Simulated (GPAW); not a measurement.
## Quasiparticle gap of BTe (GaSe-type monolayer) in GPAW

Aim: the G0W0 gap of BTe (GaSe-type monolayer) on PBE, step by step.

Method: PBE and many-body steps on it, plane waves, in GPAW 26.7.0.

Most raw output is cut from this account.

### Step 1. The starting structure

The cell holds 4 atoms: 2 B and 2 Te. Cell: a = 3.499 Å, b = 3.499 Å, c = 14.500 Å, α = 90.0°, β = 90.0°, γ = 120.0°. Vacuum lies along c.

The start is a generated structure, not a measured one. Spin-orbit coupling is left out unless a step names it.

### Step 2. Relaxation

This step: GPAW 26.7.0; DFT, PBE, plane waves, PAW.

Gaps follow bond lengths, so the structure is brought to rest first.

run.py

```python
import json
import numpy as np
from gpaw.mpi import world
from ase import Atoms
from ase.constraints import FixSymmetry
from ase.filters import FrechetCellFilter
from ase.optimize import BFGS
from gpaw import GPAW, PW, FermiDirac

atoms = Atoms(['B', 'B', 'Te', 'Te'],
    cell=[[3.4990680000, 0.0000000000, 0.0000000000],
      [-1.7495340000, 3.0302817776, 0.0000000000],
      [0.0000000000, 0.0000000000, 14.5000000000]],
    scaled_positions=[[0.3333333333, 0.6666666667, 0.5579310345],
      [0.3333333333, 0.6666666667, 0.4420689655],
      [0.6666666667, 0.3333333333, 0.6220780690],
      [0.6666666667, 0.3333333333, 0.3779219310]],
    pbc=(True, True, False))
atoms.set_constraint(FixSymmetry(atoms))
atoms.calc = GPAW(mode=PW(700),
    xc='PBE',
    kpts={'size': (9, 9, 1), 'gamma': True},
    occupations=FermiDirac(0.02),
    convergence={'density': 1e-5},
    txt='relax.txt')
steps = []
opt = BFGS(FrechetCellFilter(atoms, mask=[1, 1, 0, 0, 0, 1]), logfile='bfgs.log')
opt.attach(lambda: steps.append([atoms.get_potential_energy(), atoms.cell[:], atoms.positions.copy(), atoms.get_forces()]))
converged = opt.run(fmax=0.03, steps=50)
res = {'converged': bool(converged), 'steps': steps, 'cell': atoms.cell[:], 'frac': atoms.get_scaled_positions()}

if world.rank == 0:
    with open('result.json', 'w') as f:
        json.dump(res, f, default=lambda x: x.tolist())
```

Run with:

```sh
mpirun -n 4 gpaw python run.py
```

It took 50 s on 4 MPI ranks of Arm Neoverse V1, shared host; peak memory 1.1 GiB.

Step by step:

| step | energy less that of the first step (eV) | largest force (eV/Å) |
| --- | --- | --- |
| 1 | 0.0000 | 2.0298 |
| 2 | -0.1239 | 1.4897 |
| 3 | -0.2835 | 0.7509 |
| 4 | -0.3071 | 0.5045 |
| 5 | -0.3154 | 0.1495 |
| 6 | -0.3161 | 0.0256 |

The atoms that moved most (Å):

| atom | dx | dy | dz | length |
| --- | --- | --- | --- | --- |
| Te3 | 0.000 | 0.000 | 0.143 | 0.143 |
| Te4 | 0.000 | 0.000 | -0.143 | 0.143 |
| B2 | 0.000 | 0.000 | -0.016 | 0.016 |
| B1 | 0.000 | 0.000 | 0.016 | 0.016 |

Final coordinates:

```xyz
4
Lattice="3.5537 0.0000 0.0000 -1.7769 3.0776 0.0000 0.0000 0.0000 14.5000" Properties=species:S:1:pos:R:3
B     0.0000    2.0517    8.1057
B     0.0000    2.0517    6.3943
Te    1.7769    1.0259    9.1633
Te    1.7769    1.0259    5.3367
```

### Step 3. Ground state

The ground-state density comes first.

run.py

```python
import json
import numpy as np
from gpaw.mpi import world
from ase import Atoms
from gpaw import GPAW, PW, FermiDirac

atoms = Atoms(['B', 'B', 'Te', 'Te'],
    cell=[[3.5537257706, 0.0000000000, 0.0000000000],
      [-1.7768628853, 3.0776167954, 0.0000000000],
      [0.0000000000, 0.0000000000, 14.5000000000]],
    scaled_positions=[[0.3333333333, 0.6666666667, 0.5590172219],
      [0.3333333333, 0.6666666667, 0.4409827781],
      [0.6666666667, 0.3333333333, 0.6319531886],
      [0.6666666667, 0.3333333333, 0.3680468114]],
    pbc=(True, True, False))
calc = GPAW(mode=PW(600),
    xc='PBE',
    kpts={'size': (12, 12, 1), 'gamma': True},
    occupations=FermiDirac(0.001),
    nbands=-8,
    convergence={'density': 1e-6, 'bands': -3},
    maxiter=100,
    txt='gs.txt')
atoms.calc = calc
res = {'energy': atoms.get_potential_energy()}
kpts = calc.get_ibz_k_points()
res['kpts'] = kpts
res['eigenvalues'] = [calc.get_eigenvalues(kpt=k) for k in range(len(kpts))]
res['n_electrons'] = calc.get_number_of_electrons()
calc.write('gs.gpw')

if world.rank == 0:
    with open('result.json', 'w') as f:
        json.dump(res, f, default=lambda x: x.tolist())
```

Run with:

```sh
mpirun -n 4 gpaw python run.py
```

Elapsed: 13 s, on 4 MPI ranks; peak memory 0.83 GiB; 53 s of CPU time.

Numbers from this step:

| Quantity | Value |
| --- | --- |
| total energy | -19.05 eV |
| gap | 1.519 eV |
| k of the valence top | 0, 0, 0 |
| k of the conduction bottom | 0.3333, 0.3333, 0 |
| least direct gap | 2.376 eV |

The gap is indirect, with the least direct gap 0.86 eV higher.

### Step 4. Empty states on the mesh, 9×9×1 mesh, 267 bands

The sums over transitions need many empty states on a uniform mesh; this step solves for them.

run.py

```python
import json
import numpy as np
from gpaw.mpi import world
from gpaw import GPAW

calc = GPAW('gs.gpw').fixed_density(kpts={'size': (9, 9, 1), 'gamma': True},
    nbands=311,
    convergence={'bands': 267},
    txt='nscf.txt')
calc.write('full.gpw', mode='all')
res = {}
kpts = calc.get_ibz_k_points()
res['kpts'] = kpts
res['eigenvalues'] = [calc.get_eigenvalues(kpt=k) for k in range(len(kpts))]
res['n_electrons'] = calc.get_number_of_electrons()

if world.rank == 0:
    with open('result.json', 'w') as f:
        json.dump(res, f, default=lambda x: x.tolist())
```

Run with:

```sh
mpirun -n 4 gpaw python run.py
```

The job ended after 4.2 min (4 MPI ranks; peak memory 1.5 GiB).

This step gave:

```
gap                                                           : 1.519 eV
k of the valence top                                          : 0, 0, 0
k of the conduction bottom                                    : 0.3333, 0.3333, 0
least direct gap                                              : 2.376 eV
k points computed                                             : 12
lowest point of the top converged band, above the valence top : 74.3000 eV
```

On this mesh the gap is 1.519 eV.

### Step 5. Screening and self-energy, 9×9×1 mesh, 119 bands, screening to 48 eV

Now the one-shot GW correction: screening in the RPA, then the self-energy of the levels asked for.

This step: G0W0 on PBE, plane waves, PAW.

run.py

```python
import json
import numpy as np
from gpaw.mpi import world
from gpaw.response.g0w0 import G0W0

gw = G0W0('full.gpw',
    filename='gw',
    kpts=[0, 6],
    bands=(7, 11),
    ecut=48,
    nbands=119,
    truncation='2D',
    integrate_gamma='sphere',
    q0_correction=True,
    frequencies={'type': 'nonlinear', 'domega0': 0.15, 'omega2': 15.0},
    eta=0.1,
    nblocksmax=True)
gw.calculate()
res = {mode: {k: v for k, v in r.items() if k != 'sigma_eskwn'}
       for mode, r in gw.all_results.items()}

if world.rank == 0:
    with open('result.json', 'w') as f:
        json.dump(res, f, default=lambda x: x.tolist())
```

Run with:

```sh
mpirun -n 4 gpaw python run.py
```

The job ended after 2.9 min (4 MPI ranks; peak memory 2.1 GiB).

This step gave:

```
G0W0 gap on the points computed              : 2.299 eV
least direct G0W0 gap on the computed points : 3.554 eV
Z at the valence top                         : 0.7842
Z at the conduction bottom                   : 0.7821
starting gap on the mesh                     : 1.519 eV
k of the valence top                         : 0, 0, 0
k of the conduction bottom                   : 0.3333, 0.3333, 0
```

The gap on the mesh goes from 1.52 eV to 2.30 eV, a correction of +0.78 eV.

Limits: finite bands, cutoff and mesh; no spin-orbit coupling. v1 is the top filled band, c1 the lowest empty one. The levels before and after the correction (eV, zero at the valence-band top of each column):

|  | conduction bottom | valence top |
| --- | --- | --- |
| Kohn-Sham | 1.52 | 0.00 |
| G0W0 | 2.30 | 0.00 |

|  | level | energy (eV) |
| --- | --- | --- |
| Kohn-Sham | Γ v2-v1 | 0.000 |
| Kohn-Sham | Γ c1 | 2.376 |
| Kohn-Sham | Γ c2 | 2.775 |
| Kohn-Sham | (0.333 0.333 0) v2 | -3.127 |
| Kohn-Sham | (0.333 0.333 0) v1 | -1.187 |
| Kohn-Sham | (0.333 0.333 0) c1 | 1.519 |
| Kohn-Sham | (0.333 0.333 0) c2 | 3.689 |
| G0W0 | Γ v2-v1 | 0.000 |
| G0W0 | Γ c1 | 3.554 |
| G0W0 | Γ c2 | 3.901 |
| G0W0 | (0.333 0.333 0) v2 | -3.569 |
| G0W0 | (0.333 0.333 0) v1 | -1.572 |
| G0W0 | (0.333 0.333 0) c1 | 2.299 |
| G0W0 | (0.333 0.333 0) c2 | 4.558 |

### Step 6. Where the time went

Times are wall times on 4 MPI ranks of Arm Neoverse V1, shared host, good to a factor of about two.

| step | time | share | memory (GiB) |
| --- | --- | --- | --- |
| relaxation | 50 s | 10 % | 1.1 |
| ground state | 13 s | 3 % | 0.83 |
| empty states on the mesh | 4.2 min | 51 % | 1.5 |
| screening and self-energy | 2.9 min | 36 % | 2.1 |

### Step 7. Summary of results

* PBE gap: 1.52 eV, indirect
* G0W0 gap on the mesh: 2.30 eV
* GW settings: 9×9×1 mesh, 119 bands, screening to 48 eV, full frequency, Hilbert transform
* known limits: not at the basis limit; no spin-orbit coupling

In words: G0W0 moves the gap on the mesh from 1.52 eV to 2.30 eV (+0.78 eV), with Z of 0.78 and 0.78 at the edges. Only 2 of the mesh's irreducible points were corrected, so a valley elsewhere could overtake. Bands and cutoff are finite, so the gap is not at the basis limit. The miss can reach some tenths of an eV and take either sign; the mesh is an error of its own. These stock PAW sets were not made for GW; the filled d or f shell of Te lies in the frozen core, which bears on start and correction. In the G0W0 run levels were corrected at 2 k points alone, so a gap called «on the mesh» is the least over those, and an edge elsewhere would be missed. The many-body steps are scalar-relativistic: spin-orbit coupling is not in them.

[Paths, hosts, dates, memory and timing lines, banners, echoed tables and standing remarks are left out of the program output.]

[Logs are printed without paths, hosts, clocks, repeated set-up lines and the standing remarks that a program may print on its own settings, such as how far it seeks lower states.]

[Runs of the session that timed out or met a known fault of the program may be left out.]

[Hosts, paths, dates, database ids (printed as entryN), source tags and the programs' standing remarks are cut or masked in the printed files.]
